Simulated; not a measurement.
**Simulated STM of Cu(100)-(3x1)-Si surface alloy**

What would an STM show on Cu(100)-(3x1)-Si surface alloy at several biases?

Method: plane-wave DFT, PBE-D3(BJ), built-in PAW, in the first sound run; inputs show where later runs differ.

### 1. Starting point

The cell holds 12 atoms: 11 Cu and 1 Si. Its edges and angles: a = 7.658 Å, b = 2.553 Å, c = 22.715 Å, α = 90.0°, β = 90.0°, γ = 90.0°. Vacuum lies along c.

### 2. Relaxation

The structure is relaxed first, because levels and dipoles at a surface follow the positions of the outer atoms.

input.yaml reads:

```yaml
crystal:
  lattice:
    - [7.6579664403, 0.0, 0.0]
    - [0.0, 2.5526554801, 0.0]
    - [0.0, 0.0, 22.715]
  atoms:
    - { symbol: Cu, position: [0.16666667, 0.5, 0.3742020691] }
    - { symbol: Cu, position: [0.5, 0.5, 0.3742020691] }
    - { symbol: Cu, position: [0.83333333, 0.5, 0.3742020691] }
    - { symbol: Cu, position: [0.0, 0.0, 0.4536649791] }
    - { symbol: Cu, position: [0.33333333, 0.0, 0.4536649791] }
    - { symbol: Cu, position: [0.66666667, 0.0, 0.4536649791] }
    - { symbol: Cu, position: [0.16666667, 0.5, 0.5331278891] }
    - { symbol: Cu, position: [0.5, 0.5, 0.5331278891] }
    - { symbol: Cu, position: [0.83333333, 0.5, 0.5331278891] }
    - { symbol: Cu, position: [0.0, 0.0, 0.612590799] }
    - { symbol: Cu, position: [0.33333333, 0.0, 0.612590799] }
    - { symbol: Si, position: [0.66666667, 0.0, 0.6257979309] }
kpoints:
  mp_grid: { grid: [4, 11, 1] }
hamiltonian:
  xc: pbe
  dispersion: d3bj
scf:
  occupations: { method: fermi_dirac, width: 0.1 }
  convergence: { dr2_threshold: 1.0e-08 }
efield:
  axis: 3
  dipole_correction: true
  ramp_position: 0.97
  ramp_width: 0.06
relax:
  f_tol: 0.015
  max_steps: 90
  constraints: [{ sites: [0, 1, 2, 3, 4, 5] }]
output:
  write_potential: true
  write_density: true
  volumetric_format: npy
```

Run with:

```console
> dft run input.yaml --threads 4 --pin off --max-ram 6144MiB --backend cpu --events-out ev --progress --plain --runs-dir out
```

Numbers of over 12 decimals in the logs are rounded to 6 here.

The program printed:

```text
Engine: dft, aarch64-unknown-linux-gnu
Pseudopotentials: kind: paw
Pseudopotential: Cu, paw, valence charge 19, recommended cutoff 420 eV (normal), Cu.paw
Pseudopotential: Si, paw, valence charge 4, recommended cutoff 420 eV (normal), Si.paw
Functional definition: PBE
  parameter kappa = 0.804
  parameter beta = 0.066725
  exchange = pbe_x(kappa = kappa, mu = beta*pi^2/3)
  correlation = pbe_c(beta = beta)
Crystal: 12 atoms, lattice volume = 444.036 Å³
Basis set: ecut = 420 eV, 8699 PW (Γ), exchange–correlation on 108×36×320 points (8 copies of the dense FFT grid, shifted against one another)
Bands: 128, of which v1, the nominal top of the filled ones, is band 107 counted from 1 (106 counted from 0)
Symmetry: 4 space group operations
Space group: Pmm2 (ITA 25), of the structure as read, at distance tolerance 7.6e-5 Å
k-points: 18 of 44
Non-local potential: Cu, projectors of the file, l = 0: 3, l = 1: 2, l = 2: 3, l = 3: 1
Non-local potential: Si, projectors of the file, l = 0: 2, l = 1: 2, l = 2: 2
PAW form: soft (Blöchl's): semilocal exchange-correlation on the pseudo side does not see the compensation charge
PAW one-centre angular grid: Cu, 590 points (default); XC on 64 Gauss nodes
PAW one-centre angular grid: Si, 110 points (default); XC on 64 Gauss nodes
Initial density: superposition of atomic densities (neutral atoms: chi_scale 0, normalization atom), corrected by the library's trained network
Initial wavefunctions: pseudopotential atomic-orbital guess
Functional: x = pbe(κ = 0.804, μ = 0.219515), c = pbe(β = 0.066725)
SCF iter   1: F=—  HF=-73514.008916 eV  |F-HF|=—  |Δ(HF+E_count)|=         —  Δρ=2.02e-3  dr2=5.39e-2  ethr=1.77e-3  p=-0.007 e·Å  D=-2.92e-3 V/Å  ΔV_dip=0.07 eV  dr2_dipole=4.38e-3  V_vac-E_F(+/−)=4.54/4.47 eV  ⟨swp⟩=8.1  Hψ=10150  notcnv=0  defer=89
efield: sawtooth ramp at fractional position 0.9700 (set: `efield.ramp_position`, or a place that a band, a saddle search or an elastic batch's reference lends), width 0.0600; the density the first Hamiltonian is built on has a dipole p = -0.007 e·Å; the dipole correction subtracts the counter field D = -2.92e-3 V/Å, which shifts the + side's vacuum level by +0.07 eV against the − side's; the planar-averaged density in the ramp window peaks in size at 3.9e-5 e/Å³
preconditioner: auto → LDOS  [metal: Δε(μ)=0.027 eV  Ē_g=7.646 eV  σ=0.100 eV  W_gap=0.07  n_scr=76 (ndim 8)  ℏωp=19.7 eV  f_vac=0.619  D(μ)=4.81/eV (n_scr^D=28)  β→1.0]
SCF iter   2: F=—  HF=-73514.035034 eV  |F-HF|=—  |Δ(HF+E_count)|=   2.61e-2  Δρ=4.48e-3  dr2=5.66e-2  ethr=2.53e-5  p=-0.011 e·Å  D=-4.44e-3 V/Å  ΔV_dip=0.10 eV  dr2_dipole=1.94e-4  V_vac-E_F(+/−)=4.63/4.52 eV  ⟨swp⟩=2.8  Hψ=5028  notcnv=0  defer=160
SCF iter   3: F=—  HF=-73514.031188 eV  |F-HF|=—  |Δ(HF+E_count)|=   3.85e-3  Δρ=3.58e-3  dr2=3.04e-2  ethr=2.53e-5  p=-0.012 e·Å  D=-4.75e-3 V/Å  ΔV_dip=0.11 eV  dr2_dipole=3.19e-6  V_vac-E_F(+/−)=4.63/4.52 eV  ⟨swp⟩=2.0  Hψ=4257  notcnv=0  defer=160
SCF iter   4: F=—  HF=-73514.023641 eV  |F-HF|=—  |Δ(HF+E_count)|=   7.55e-3  Δρ=7.16e-4  dr2=1.59e-3  ethr=1.43e-5  p=-0.012 e·Å  D=-5.09e-3 V/Å  ΔV_dip=0.12 eV  dr2_dipole=2.19e-7  V_vac-E_F(+/−)=4.62/4.50 eV  ⟨swp⟩=2.0  Hψ=3162  notcnv=0  defer=160
SCF iter   5: F=—  HF=-73514.023302 eV  |F-HF|=—  |Δ(HF+E_count)|=   3.40e-4  Δρ=3.09e-4  dr2=3.65e-4  ethr=7.48e-7  p=-0.012 e·Å  D=-5.06e-3 V/Å  ΔV_dip=0.11 eV  dr2_dipole=7.12e-7  V_vac-E_F(+/−)=4.62/4.50 eV  ⟨swp⟩=2.6  Hψ=4143  notcnv=0  defer=160
SCF iter   6: F=—  HF=-73514.023264 eV  |F-HF|=—  |Δ(HF+E_count)|=   3.76e-5  Δρ=6.79e-5  dr2=4.35e-5  ethr=1.71e-7  p=-0.013 e·Å  D=-5.10e-3 V/Å  ΔV_dip=0.12 eV  dr2_dipole=2.85e-6  V_vac-E_F(+/−)=4.62/4.51 eV  ⟨swp⟩=2.0  Hψ=3210  notcnv=0  defer=160
SCF iter   7: F=—  HF=-73514.023263 eV  |F-HF|=—  |Δ(HF+E_count)|=   1.61e-6  Δρ=5.87e-5  dr2=1.58e-5  ethr=2.04e-8  p=-0.013 e·Å  D=-5.10e-3 V/Å  ΔV_dip=0.12 eV  dr2_dipole=4.92e-7  V_vac-E_F(+/−)=4.62/4.51 eV  ⟨swp⟩=2.0  Hψ=3236  notcnv=0  defer=160
SCF iter   8: F=—  HF=-73514.023466 eV  |F-HF|=—  |Δ(HF+E_count)|=   2.03e-4  Δρ=3.01e-5  dr2=4.66e-6  ethr=7.41e-9  p=-0.013 e·Å  D=-5.14e-3 V/Å  ΔV_dip=0.12 eV  dr2_dipole=3.14e-7  V_vac-E_F(+/−)=4.62/4.51 eV  ⟨swp⟩=2.0  Hψ=3259  notcnv=0  defer=157
SCF iter   9: F=—  HF=-73514.023467 eV  |F-HF|=—  |Δ(HF+E_count)|=   1.24e-6  Δρ=7.97e-6  dr2=4.42e-7  ethr=2.19e-9  p=-0.013 e·Å  D=-5.13e-3 V/Å  ΔV_dip=0.12 eV  dr2_dipole=3.79e-8  V_vac-E_F(+/−)=4.62/4.51 eV  ⟨swp⟩=2.0  Hψ=3203  notcnv=0  defer=157
SCF iter  10: F=—  HF=-73514.023467 eV  |F-HF|=—  |Δ(HF+E_count)|=   5.35e-7  Δρ=3.79e-6  dr2=5.99e-8  ethr=2.07e-10  p=-0.013 e·Å  D=-5.13e-3 V/Å  ΔV_dip=0.12 eV  dr2_dipole=4.20e-9  V_vac-E_F(+/−)=4.62/4.51 eV  ⟨swp⟩=2.0  Hψ=3272  notcnv=0  defer=157
SCF iter  11: F=—  HF=-73514.023468 eV  |F-HF|=—  |Δ(HF+E_count)|=   1.62e-7  Δρ=1.87e-6  dr2=1.25e-8  ethr=2.81e-11  p=-0.013 e·Å  D=-5.13e-3 V/Å  ΔV_dip=0.12 eV  dr2_dipole=1.61e-11  V_vac-E_F(+/−)=4.62/4.51 eV  ⟨swp⟩=2.0  Hψ=3265  notcnv=0  defer=157
SCF iter  12: F=-73514.023468 eV  HF=-73514.023468 eV  |F-HF|=2.87e-8  |Δ(HF+E_count)|=   8.05e-8  Δρ=1.12e-6  dr2=3.88e-9  ethr=4.69e-12  p=-0.013 e·Å  D=-5.13e-3 V/Å  ΔV_dip=0.12 eV  dr2_dipole=5.70e-14  V_vac-E_F(+/−)=4.62/4.51 eV  ⟨swp⟩=8.6  Hψ=14073  notcnv=0
SCF 1 converged in 12 iterations: F = -73514.023468 eV  dr2 = 3.88e-9
  greatest PAW one-centre occupation: 1.000 electrons in one spin orbital (limit 2), on the Cu atom at site 0 (counted from 0), in its partial waves of l = 0
relax step   1: F+E_penalty+E_count = -73514.02346774 eV  Δ(F+E_penalty+E_count) = +0.000e0 eV  max|allowed force component| = 8.609e-1 eV/Å  Δτ_max = 0.0000 Å  (12 SCF iters, accepted)
Initial density: handed on by an earlier stage of this run
Initial wavefunctions: those handed on with the density
iter 1 solved again at ethr=2.29e-5 eV; its pass at ethr=3.10e-3 eV (dr2=4.87e-2 eV) is discarded
SCF iter   1: F=—  HF=-73514.177908 eV  |F-HF|=—  |Δ(HF+E_count)|=         —  Δρ=3.42e-3  dr2=5.93e-2  ethr=2.29e-5  p=-0.013 e·Å  D=-5.14e-3 V/Å  ΔV_dip=0.12 eV  dr2_dipole=3.10e-4  V_vac-E_F(+/−)=4.63/4.51 eV  ⟨swp⟩=2.2  Hψ=8885  notcnv=0  defer=172
[...]
SCF 3 converged in 13 iterations: F = -73514.203233 eV  dr2 = 4.08e-9
relax step   3: F+E_penalty+E_count = -73514.20323260 eV  Δ(F+E_penalty+E_count) = -3.890e-2 eV  max|allowed force component| = 1.481e-1 eV/Å  Δτ_max = 0.1922 Å  (13 SCF iters, accepted)
[...]
relax step   4: F+E_penalty+E_count = -73514.20652014 eV  Δ(F+E_penalty+E_count) = -3.288e-3 eV  max|allowed force component| = 3.106e-2 eV/Å  Δτ_max = 0.0319 Å  (10 SCF iters, accepted)
SCF iter   1: F=—  HF=-73514.206688 eV  |F-HF|=—  |Δ(HF+E_count)|=         —  Δρ=3.22e-4  dr2=2.45e-4  ethr=8.29e-7  p=-0.011 e·Å  D=-4.42e-3 V/Å  ΔV_dip=0.10 eV  dr2_dipole=5.60e-6  V_vac-E_F(+/−)=4.64/4.54 eV  ⟨swp⟩=3.1  Hψ=5968  notcnv=0  defer=165
efield: sawtooth ramp at fractional position 0.9700 (set: `efield.ramp_position`, or a place that a band, a saddle search or an elastic batch's reference lends), width 0.0600; the density the first Hamiltonian is built on has a dipole p = -0.011 e·Å; the dipole correction subtracts the counter field D = -4.42e-3 V/Å, which shifts the + side's vacuum level by +0.10 eV against the − side's; the planar-averaged density in the ramp window peaks in size at 3.0e-5 e/Å³
preconditioner: auto → LDOS  [metal: Δε(μ)=0.004 eV  Ē_g=7.823 eV  σ=0.100 eV  W_gap=0.01  n_scr=76 (ndim 8)  ℏωp=19.7 eV  f_vac=0.626  D(μ)=4.98/eV (n_scr^D=28)  β→1.0]
SCF iter   2: F=—  HF=-73514.206586 eV  |F-HF|=—  |Δ(HF+E_count)|=   1.03e-4  Δρ=1.01e-4  dr2=4.87e-5  ethr=1.15e-7  p=-0.010 e·Å  D=-4.25e-3 V/Å  ΔV_dip=0.10 eV  dr2_dipole=3.58e-7  V_vac-E_F(+/−)=4.64/4.54 eV  ⟨swp⟩=2.0  Hψ=4416  notcnv=0  defer=165
SCF iter   3: F=—  HF=-73514.206573 eV  |F-HF|=—  |Δ(HF+E_count)|=   1.21e-5  Δρ=9.30e-5  dr2=2.41e-5  ethr=2.29e-8  p=-0.011 e·Å  D=-4.35e-3 V/Å  ΔV_dip=0.10 eV  dr2_dipole=2.63e-8  V_vac-E_F(+/−)=4.64/4.54 eV  ⟨swp⟩=2.9  Hψ=4068  notcnv=0  defer=165
SCF iter   4: F=—  HF=-73514.206572 eV  |F-HF|=—  |Δ(HF+E_count)|=   1.29e-6  Δρ=2.15e-5  dr2=1.54e-6  ethr=1.13e-8  p=-0.011 e·Å  D=-4.32e-3 V/Å  ΔV_dip=0.10 eV  dr2_dipole=7.11e-8  V_vac-E_F(+/−)=4.64/4.54 eV  ⟨swp⟩=2.1  Hψ=3954  notcnv=0  defer=165
SCF iter   5: F=—  HF=-73514.206775 eV  |F-HF|=—  |Δ(HF+E_count)|=   2.03e-4  Δρ=7.88e-6  dr2=2.81e-7  ethr=7.24e-10  p=-0.011 e·Å  D=-4.32e-3 V/Å  ΔV_dip=0.10 eV  dr2_dipole=1.82e-8  V_vac-E_F(+/−)=4.64/4.54 eV  ⟨swp⟩=2.8  Hψ=3927  notcnv=0  defer=165
SCF iter   6: F=—  HF=-73514.206775 eV  |F-HF|=—  |Δ(HF+E_count)|=   1.16e-7  Δρ=3.02e-6  dr2=6.53e-8  ethr=1.32e-10  p=-0.011 e·Å  D=-4.32e-3 V/Å  ΔV_dip=0.10 eV  dr2_dipole=8.60e-9  V_vac-E_F(+/−)=4.64/4.54 eV  ⟨swp⟩=2.2  Hψ=3329  notcnv=0  defer=165
SCF iter   7: F=—  HF=-73514.206775 eV  |F-HF|=—  |Δ(HF+E_count)|=   7.45e-8  Δρ=1.62e-6  dr2=2.02e-8  ethr=3.07e-11  p=-0.011 e·Å  D=-4.31e-3 V/Å  ΔV_dip=0.10 eV  dr2_dipole=3.03e-9  V_vac-E_F(+/−)=4.64/4.54 eV  ⟨swp⟩=2.1  Hψ=3255  notcnv=0  defer=165
SCF iter   8: F=-73514.206775 eV  HF=-73514.206775 eV  |F-HF|=1.28e-8  |Δ(HF+E_count)|=   3.46e-8  Δρ=1.03e-6  dr2=4.67e-9  ethr=4.69e-12  p=-0.011 e·Å  D=-4.31e-3 V/Å  ΔV_dip=0.10 eV  dr2_dipole=3.89e-10  V_vac-E_F(+/−)=4.64/4.54 eV  ⟨swp⟩=9.1  Hψ=15432  notcnv=0
SCF 5 converged in 8 iterations: F = -73514.206775 eV  dr2 = 4.67e-9
relax step   5: F+E_penalty+E_count = -73514.20677543 eV  Δ(F+E_penalty+E_count) = -2.553e-4 eV  max|allowed force component| = 4.118e-3 eV/Å  Δτ_max = 0.0050 Å  (8 SCF iters, accepted)
NSCF: frozen V_eff on 18 k-points
the band table was solved once a step of the walk had ended and its energy, with any forces and stress, was formed, with the checks that follow a solve (11997 applications of the Hamiltonian). They found nothing against the state; the energy, forces and stress were not computed again (output.eigenvalues in the input reference)
WARN: The output density's exchange-correlation potential varies sharply where the density is thin. Do not read a vacuum level from v_tot or v_xc, or from such a field of the output density. On a cell that repeats whose density bears no net charge and no dipole along the vacuum's axis use v_es (v_loc + v_h of the components); under efield.dipole_correction with no amplitude use v_es + v_field, which holds any externa [...]
SCF converged after 8 iterations
Free energy (F): -73514.206775 eV
Harris-Foulkes:  -73514.206775 eV  (|F-HF|=1.28e-8)
Internal energy: -73514.051534 eV  (E = F + TS)
E sigma→0 (E₀):  -73514.129155 eV
Entropy (-TS):   -0.155242 eV (-12.937 meV/atom)
Fermi energy:    2.198239 eV
Dipole field:    D = -0.004295 V/Å  (p = -0.010540 e·Å, saw-weighted, corrected)
Work function:   Φ+ = 4.6420 eV   Φ− = 4.5445 eV
Levels:          The Fermi level and band energies are counted from a zero that moves with the ramp; work functions are not
--- Per-component energies (eV) ---
  E_band       = -6988.436317
  E_kinetic    = 3336.731164
  E_local      = -439081.961549  (includes V_loc(G=0)·N_el)
  E_nonlocal   = 4330.083537
  E_hartree    = 215368.313095
  E_xc         = -1033.943363
  E_vxc        = -1309.143210  (∫ρ·V_xc dr)
  E_paw        = -18819.109881  (= ΣΔE_a)
  E_vpaw       = -5000.443967  (= ΣTr[D̂ρ^β])
  E_aug_tail   = 0.003131  (compensation charges beyond the density's cutoff)
  E_efield     = 0.000023  (sawtooth field / dipole correction)
  E_vefield    = -0.325627  (∫n·V_field dr)
  E_ewald      = 162390.693582
  E_disp       = -4.861274  (pairwise vdW)
  E_smearing   = -0.155242  (= −TS)
  E_closure    = 0.000000  (closes the sum)
  Σ components = -73514.206775   (vs F -73514.206775, Δ=0.00e0)
--- Forces (eV/Å), atoms counted from 1 ---
  atom   1  Cu     0.00000000     0.00000000     0.25690192
  atom   2  Cu     0.00956194     0.00000000     0.26656979
  atom   3  Cu    -0.00956194     0.00000000     0.26656979
  atom   4  Cu     0.01209097     0.00000000    -0.22742436
  atom   5  Cu    -0.01209097     0.00000000    -0.22742436
  atom   6  Cu    -0.00000000     0.00000000    -0.33352500
  atom   7  Cu     0.00000000     0.00000000     0.00211669
  atom   8  Cu     0.00040464     0.00000000    -0.00222607
  atom   9  Cu    -0.00040464     0.00000000    -0.00222607
  atom  10  Cu    -0.00411825     0.00000000     0.00070448
  atom  11  Cu     0.00411825     0.00000000     0.00070448
  atom  12  Si    -0.00000000     0.00000000    -0.00074262
  max |Σ_I F_I| component: 1.33e-6 eV/Å
--- Band table (eV; the first three rows and the last of 18) ---
  k-point 0: bands = [... 103 lower, 0.6739, 0.7060, 0.7144, 0.7705, 1.3905, 1.5828, 2.6970, 3.8225, ... 17 higher]
  k-point 1: bands = [... 103 lower, 0.6956, 0.7098, 0.7482, 0.9654, 1.6822, 1.8919, 3.0477, 4.0962, ... 17 higher]
  k-point 2: bands = [... 103 lower, 0.7225, 0.8880, 0.9620, 1.5261, 2.3196, 2.5699, 3.8424, 4.8264, ... 17 higher]
  k-point 17: bands = [... 103 lower, 2.0994, 2.8928, 2.9688, 3.3964, 3.4434, 3.5301, 4.0729, 5.1629, ... 17 higher]
--- Relaxed structure (5 steps of the walk, 5 accepted, 0 SCFs on fresh bases) ---
  F+E_penalty+E_count = -73514.20677543 eV   max|allowed force component| = 4.118e-3 eV/Å
  atoms:
    - { symbol: Cu, position: [0.166667, 0.5, 0.374202] }
    - { symbol: Cu, position: [0.500000, 0.5, 0.374202] }
    - { symbol: Cu, position: [0.833333, 0.5, 0.374202] }
    - { symbol: Cu, position: [1.6666666704153363e-9, 0.0, 0.4536649791] }
    - { symbol: Cu, position: [0.333333, 0.0, 0.4536649791] }
    - { symbol: Cu, position: [0.666667, 0.0, 0.4536649791] }
    - { symbol: Cu, position: [0.166667, 0.5, 0.533102] }
    - { symbol: Cu, position: [0.500857, 0.5, 0.532147] }
    - { symbol: Cu, position: [0.832476, 0.5, 0.532147] }
    - { symbol: Cu, position: [-0.00231715, 0.0, 0.610082] }
    - { symbol: Cu, position: [0.335650, 0.0, 0.610082] }
    - { symbol: Si, position: [0.666667, 0.0, 0.610033] }
```

Wall time 5.1 min (4 threads of Arm Neoverse N1, shared host); peak memory 1.8 GiB.

Relaxation path:

```
step  energy less that of the first step (eV)  largest force component (eV/Å)
   1                                   0.0000                          0.8609
   2                                  -0.1409                          0.4835
   3                                  -0.1798                          0.1481
   4                                  -0.1831                          0.0311
   5                                  -0.1833                          0.0041
```

The run keeps the 4 symmetry operations that it works with, so distortions that break them were not tested.

The atoms that moved most (Å):

```
atom      dx     dy      dz  length
Si12   0.000  0.000  -0.358   0.358
Cu11   0.018  0.000  -0.057   0.060
Cu10  -0.018  0.000  -0.057   0.060
 Cu8   0.007  0.000  -0.022   0.023
 Cu9  -0.007  0.000  -0.022   0.023
```

This step gave:

```yaml
energy_at_zero_smearing: -73514.1292 eV
work_function_upper_face: 4.642 eV
work_function_lower_face: 4.544 eV
dipole_along_the_normal: -0.01054 e·Å
step_between_the_vacuum_levels: 0.09756 eV
```

The relaxation took 5 steps and lowered the energy by 0.18 eV; the largest force on the free atoms ends at 0.0041 eV/Å.

The work function of the upper face is 4.64 eV.

(Continued in part 2 of 3.)

[Logs are printed without paths, hosts, clocks, repeated set-up lines and the standing remarks that a program may print on its own settings, such as how far it seeks lower states.]

[Hosts, paths, dates, database ids (printed as entryN), source tags and the programs' standing remarks are cut or masked in the printed files.]
